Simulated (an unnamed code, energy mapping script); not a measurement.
# GdP in the rock-salt structure: energy mapping under r²SCAN+U (3.9 eV), part 2 of 2

Wanted: the magnetic order of GdP in the rock-salt structure, its couplings and an estimate of its ordering temperature, by r²SCAN+U (3.9 eV).

r²SCAN with U = 3.9 eV on Gd f, ortho-atomic projectors; plane waves, U on orthogonalised atomic orbitals unless named otherwise, collinear spin, no spin–orbit coupling.

So far. Step 8 (Parallel start in cell C (6 atoms)): The run ends ferromagnetic. For each magnetic atom its energy differs from the parallel run of the first cell by 0.10 meV, an error that one common reference would have brought in. Step 9 (Run 6 (uncompensated ++−; cell C, 6 atoms)): The run ends ferrimagnetic, 2.72 meV a magnetic atom below the parallel order of its cell (energies taken at zero occupation width, not the printed F).

### Step 10. Parallel start in cell D (6 atoms)

The parallel order again, as the reference for this cell.

This run holds the same structure in another cell (b 5.743 → 4.061 Å, c 7.033 → 9.080 Å, α 114.1 → 102.9°, β 106.8 → 102.9°).

Contents of input.yaml:

```yaml
crystal:
  lattice:
    - [0.0, 2.871318687, 2.871318687]
    - [0.0, 2.871318687, -2.871318687]
    - [-8.613956061, -2.871318687, 0.0]
  atoms:
    - { symbol: Gd, position: [0.0, 0.0, 0.0], spin: 7.0 }
    - { symbol: Gd, position: [0.333333333, 0.333333333, 0.666666667], spin: 7.0 }
    - { symbol: Gd, position: [0.666666667, 0.666666667, 0.333333333], spin: 7.0 }
    - { symbol: P, position: [0.833333333, 0.833333333, 0.666666667] }
    - { symbol: P, position: [0.166666667, 0.166666667, 0.333333333] }
    - { symbol: P, position: [0.5, 0.5, 0.0] }
magnetization:
  spin_polarized: true
kpoints:
  mp_grid: { grid: [10, 10, 10] }
hamiltonian:
  xc: r2scan
  hubbard:
    sites:
      - { species: Gd, l: f, u_eff: 3.9 }
      - { site: 0, l: f, u_eff: 3.9, starting_ns: [{ spin: up, occupation_matrix: gd1_major }, { spin: down, occupation_matrix: gd1_minor }] }
      - { site: 1, l: f, u_eff: 3.9, starting_ns: [{ spin: up, occupation_matrix: gd1_major }, { spin: down, occupation_matrix: gd1_minor }] }
      - { site: 2, l: f, u_eff: 3.9, starting_ns: [{ spin: up, occupation_matrix: gd1_major }, { spin: down, occupation_matrix: gd1_minor }] }
    projectors: ortho-atomic
    occupation_matrices:
      gd1_major:
        matrix:
          - [0.998, 0.0, 0.0, 0.0, 0.0, 0.0, 0.0]
          - [0.0, 0.998, 0.0, 0.0, 0.0, 0.0, 0.0]
          - [0.0, 0.0, 0.998, 0.0, 0.0, 0.0, 0.0]
          - [0.0, 0.0, 0.0, 0.999, 0.0, 0.0, 0.0]
          - [0.0, 0.0, 0.0, 0.0, 0.999, 0.0, 0.0]
          - [0.0, 0.0, 0.0, 0.0, 0.0, 0.998, 0.0]
          - [0.0, 0.0, 0.0, 0.0, 0.0, 0.0, 0.998]
      gd1_minor:
        matrix:
          - [0.009, 0.0, 0.0, 0.0, 0.0, 0.0, 0.0]
          - [0.0, 0.005, 0.0, 0.0, 0.0, -0.003, 0.0]
          - [0.0, 0.0, 0.005, 0.0, 0.0, 0.0, 0.003]
          - [0.0, 0.0, 0.0, 0.003, 0.0, 0.0, 0.0]
          - [0.0, 0.0, 0.0, 0.0, 0.001, 0.0, 0.0]
          - [0.0, -0.003, 0.0, 0.0, 0.0, 0.007, 0.0]
          - [0.0, 0.0, 0.003, 0.0, 0.0, 0.0, 0.007]
scf:
  occupations: { method: fermi_dirac, width: 0.12 }
output:
  eigenvalues: true
```

Command:

```console
$ dft run input.yaml --threads 4 --pin off --max-ram 8192MiB --backend cpu --events-out ev --progress --plain --runs-dir out
```

The job ended after 2.7 min (4 threads of Arm Neoverse V1, shared host; peak memory 2.9 GiB; 10 min of CPU time).

The run ends ferromagnetic. For each magnetic atom its energy differs from the parallel run of the first cell by 0.15 meV, an error that one common reference would have brought in.

### Step 11. Order 8: uncompensated ++−, cell D of 6 atoms

This order reverses 5.33 of the 12 neighbours at 4.06 Å, 1.33 of the 6 neighbours at 5.74 Å and 16 of the 24 neighbours at 7.03 Å, counted for an average magnetic atom.

input.yaml, as its differences from that of step 10:

```diff
@@ -8,3 +8,3 @@
     - { symbol: Gd, position: [0.333333333, 0.333333333, 0.666666667], spin: 7.0 }
-    - { symbol: Gd, position: [0.666666667, 0.666666667, 0.333333333], spin: 7.0 }
+    - { symbol: Gd, position: [0.666666667, 0.666666667, 0.333333333], spin: -7.0 }
     - { symbol: P, position: [0.833333333, 0.833333333, 0.666666667] }
@@ -23,3 +23,3 @@
       - { site: 1, l: f, u_eff: 3.9, starting_ns: [{ spin: up, occupation_matrix: gd1_major }, { spin: down, occupation_matrix: gd1_minor }] }
-      - { site: 2, l: f, u_eff: 3.9, starting_ns: [{ spin: up, occupation_matrix: gd1_major }, { spin: down, occupation_matrix: gd1_minor }] }
+      - { site: 2, l: f, u_eff: 3.9, starting_ns: [{ spin: up, occupation_matrix: gd1_minor }, { spin: down, occupation_matrix: gd1_major }] }
     projectors: ortho-atomic
```

The job ended after 2.8 min (4 threads; peak memory 3 GiB).

The run ends ferrimagnetic, 1.30 meV a magnetic atom below the parallel order of its cell (energies taken at zero occupation width, not the printed F).

### Step 12. The fit

Each energy difference is a sum of couplings weighted by the pairs that the order reverses. A few near shells are fitted to the differences by least squares. Energies are those extrapolated to zero occupation width, not the free energies F.

The orders side by side; each is measured from the parallel order in the same cell and on the same mesh:

| order | atoms | energy (meV a magnetic atom) | moments (μB) | moments kept as typed | opposed neighbours at 4.06, 5.74, 7.03 Å |
| --- | --- | --- | --- | --- | --- |
| parallel in cell A | 4 | 0.00 | 7.03 | yes | 0, 0, 0 |
| compensated +− in cell A | 4 | -7.62 | 7.06 | yes | 6, 6, 12 |
| parallel in cell B | 4 | 0.00 | 7.03 | yes | 0, 0, 0 |
| compensated +− in cell B | 4 | 0.32 | 7.04 | yes | 8, 0, 16 |
| parallel in cell C | 6 | 0.00 | 7.03 | yes | 0, 0, 0 |
| uncompensated ++− in cell C | 6 | -2.72 | 7.04 to 7.05 | yes | 6.67, 2.67, 8 |
| parallel in cell D | 6 | 0.00 | 7.03 | yes | 0, 0, 0 |
| uncompensated ++− in cell D | 6 | -1.30 | 7.04 to 7.04 | yes | 5.33, 1.33, 16 |

The Heisenberg fit (each pair counts twice, positive J is ferromagnetic):

| pair | distance (Å) | neighbours | J (meV) |
| --- | --- | --- | --- |
| Gd–Gd | 4.06 | 12 | 0.0560 |
| Gd–Gd | 5.74 | 6 | -0.656 |
| Gd–Gd | 7.03 | 24 | -0.0113 |

Adding the shell at 8.12 Å gives 0.038, -0.65, -0.0090 and 0.031 meV and a mean-field temperature of 33.2 K, an exact solve that tests nothing.

In mean field these couplings order at 30.5 K, at q = (0.50, 0.50, 0.50) in fractions of the conventional cell's reciprocal vectors, and give a Curie–Weiss temperature of -27.4 K.

### Step 13. Finite temperature

Mean field ignores fluctuations and overstates the ordering temperature, so the model is also sampled. The heat capacity peaks where order sets in.

Classical unit spins with these couplings on 8×8×4 copies of a cell that holds the lowest order (512 spins), heat-bath sweeps, cooled from random directions, 1009 sweeps to settle and 3027 measured at each temperature, averaged over 4 runs.

| T (K) | order along the lowest pattern | net moment | heat capacity (k_B a spin) |
| --- | --- | --- | --- |
| 3.66 | 0.45 | 0.01 | 1.05 |
| 6.25 | 0.39 | 0.01 | 1.07 |
| 10.1 | 0.38 | 0.01 | 1.16 |
| 12.7 | 0.38 | 0.02 | 1.27 |
| 15.3 | 0.32 | 0.02 | 1.39 |
| 19.2 | 0.28 | 0.02 | 1.68 |
| 21.8 | 0.22 | 0.02 | 1.85 |
| 24.4 | 0.17 | 0.03 | 1.27 |
| 27.0 | 0.12 | 0.03 | 0.72 |
| 30.9 | 0.09 | 0.03 | 0.39 |
| 33.5 | 0.08 | 0.03 | 0.30 |

The smoothed heat capacity peaks at 21.3 K. The order column follows one pattern alone; equivalent domains or another pattern share the rest.

### Step 14. What came out

* lowest order tried: compensated +− in cell A
* largest fitted value, Gd–Gd at 5.74 Å: -0.656 meV
* ordering temperature, mean field: 30.5 K
* heat-capacity peak, Monte Carlo: 21.3 K

In words: Of the orders tried, GdP in the rock-salt structure prefers the order “compensated +− in cell A” under r²SCAN+U (3.9 eV), with 6 of 12 neighbours at 4.06 Å, 6 of 6 neighbours at 5.74 Å and 12 of 24 neighbours at 7.03 Å opposed, and the heat capacity of the fitted model peaks near 21 K (Monte Carlo, classical spins). The largest fitted coupling is the Gd–Gd pair at 5.74 Å, antiferromagnetic at -0.66 meV. The orders also reverse pairs at 8.12 Å, which are not fitted, so the fitted values hold their part too. With 4 differences for 3 couplings the fit misses by 0.21 meV at most, a small part of the spread. In the fitted orders moments change by up to 0.32 % against the parallel run of the same cell, so their size stays put. Every order is gapless on its mesh at this level. In a metal exchange reaches farther, and a short model of fixed moments is less apt. Monte Carlo puts the peak at 0.70 of the mean-field temperature, since mean field leaves out fluctuations. In tests on simple cubic and body-centred models such peaks lay 5 to 6 % under the bulk value. On cooling, the order along the one computed pattern stays at or under 0.45: the model settles in an equivalent domain, a degenerate mixture or another order. The parallel order holds 7 μB a magnetic atom, spin 3.5; the common factor (S+1)/S would raise the classical 21.3 K to 27.4 K, a correction that often overshoots. The cell was built from a prototype and relaxed; a distortion that needs a larger cell, or another structure that the compound may prefer, is not captured.

[Logs and program files are shortened in this print: banners, set-up blocks, solver, clock and traceback lines can be left out without a mark of their own.]

[Logs are printed without paths, hosts, clocks, repeated set-up lines and the standing remarks that a program may print on its own settings, such as how far it seeks lower states.]

[Hosts, paths, dates, database ids (printed as entryN), source tags and the programs' standing remarks are cut or masked in the printed files.]

[Where a cell is said to come from a database of computed structures, the database is the Materials Project.]
